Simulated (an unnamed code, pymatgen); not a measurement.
**Indexing a powder pattern**

The list is the powder pattern of one crystalline phase, taken with Cu Kα (mean) X-rays, λ = 1.54184 Å. Its formula is K2H4Ru. Its calculated density is 2.19 g/cm³.

The pattern is calculated, not measured: kinematic powder X-ray diffraction, neutral independent atoms without anomalous dispersion, Lorentz-polarisation factor of an unpolarised beam without monochromator (pymatgen; isotropic B of 1.07 Å² (Ru), 1.32 Å² (K) and 2.27 Å² (H)). Listed are lines of intensity 2 or more between 5° and 70°.

| 2θ (°) | I |
| --- | --- |
| 18.775 | 100.0 |
| 29.244 | 46.6 |
| 31.692 | 78.6 |
| 34.981 | 35.8 |
| 39.104 | 13.6 |
| 41.832 | 17.1 |
| 46.220 | 7.3 |
| 48.820 | 5.1 |
| 49.567 | 12.2 |
| 53.417 | 28.3 |
| 55.636 | 8.7 |
| 57.928 | 10.4 |
| 58.593 | 3.4 |
| 60.646 | 4.6 |
| 64.088 | 5.2 |
| 64.250 | 2.6 |
| 66.201 | 6.6 |
| 66.818 | 4.5 |
| 68.731 | 5.7 |

Q: What are the crystal system, the lattice parameters and the possible space groups?

The lines index on tetragonal axes, where 1/d² = (h² + k²)/a² + l²/c². Least squares over the listed lines gives 1/a² = 0.026806 and 1/c² = 0.017960 Å⁻².

```
2θ (°)  1/d² obs  hkl  1/d² calc
18.775   0.04477  101    0.04477
29.244   0.10723  200    0.10722
31.692   0.12545  112    0.12545
34.981   0.15199  211    0.15199
39.104   0.18845  103    0.18845
41.832   0.21444  220    0.21445
46.220   0.25921  301    0.25921
48.820   0.28737  004    0.28736
49.567   0.29567  213    0.29567
53.417   0.33990  312    0.33990
55.636   0.36643  321    0.36644
57.928   0.39458  204    0.39458
58.593   0.40289  303    0.40289
60.646   0.42889  400    0.42889
64.088   0.47366  411    0.47366
64.250   0.47580  105    0.47581
66.201   0.50181  224    0.50181
66.818   0.51012  323    0.51012
68.731   0.53612  420    0.53612
```

Cell: a = 6.1078 Å, c = 7.4618 Å; volume 278.4 Å³.

All indices obey h+k+l=2n, so the lattice is body-centred (I). The space group sets no further condition on zones or rows. Absences alone leave I4, I-4, I4/m, I422, I4mm, I-4m2, I-42m and I4/mmm; intensities must choose among them. The listed lines don't settle it: they also obey conditions that the true group lacks (for one, hk0: k=2n; hhl: 2h+l=4n), since the lines that break them are weak, overlapped or out of range. Groups such as I4_1/amd, I4_1md, I-42d, I4_1/a, I4_1 and I4_122, each with conditions of its own, can't be excluded from this list.

Z = ρV/(1.6605 M) = 2.19 × 278.4/(1.6605 × 183.30) = 2.00, so Z = 2.

The structure behind the pattern is K2H4Ru in I4/mmm (no. 139):

```csv
site,atom,x,y,z
2a,Ru,0,0,0
4d,K,0,1/2,1/4
8h,H,0.2993,0.2993,1/2
```

A made-up structure: cell and coordinates come from a PBE relaxation of a made-up starting structure.

What the underlying runs cost (K2H4Ru), all on 4 threads of Arm Neoverse V2, shared host:

| program | run | level | atoms | k-mesh | cutoff | wall time |
| --- | --- | --- | --- | --- | --- | --- |
| pymatgen | X-ray powder pattern | – | – | – | – | 1 s |
| unnamed code | cell relaxation | PBE | 7 | 7×7×7 | 420 eV | 12 s |

[Logs are printed without paths, hosts, clocks, repeated set-up lines and the standing remarks that a program may print on its own settings, such as how far it seeks lower states.]

[A formula made up here can match a known compound.]
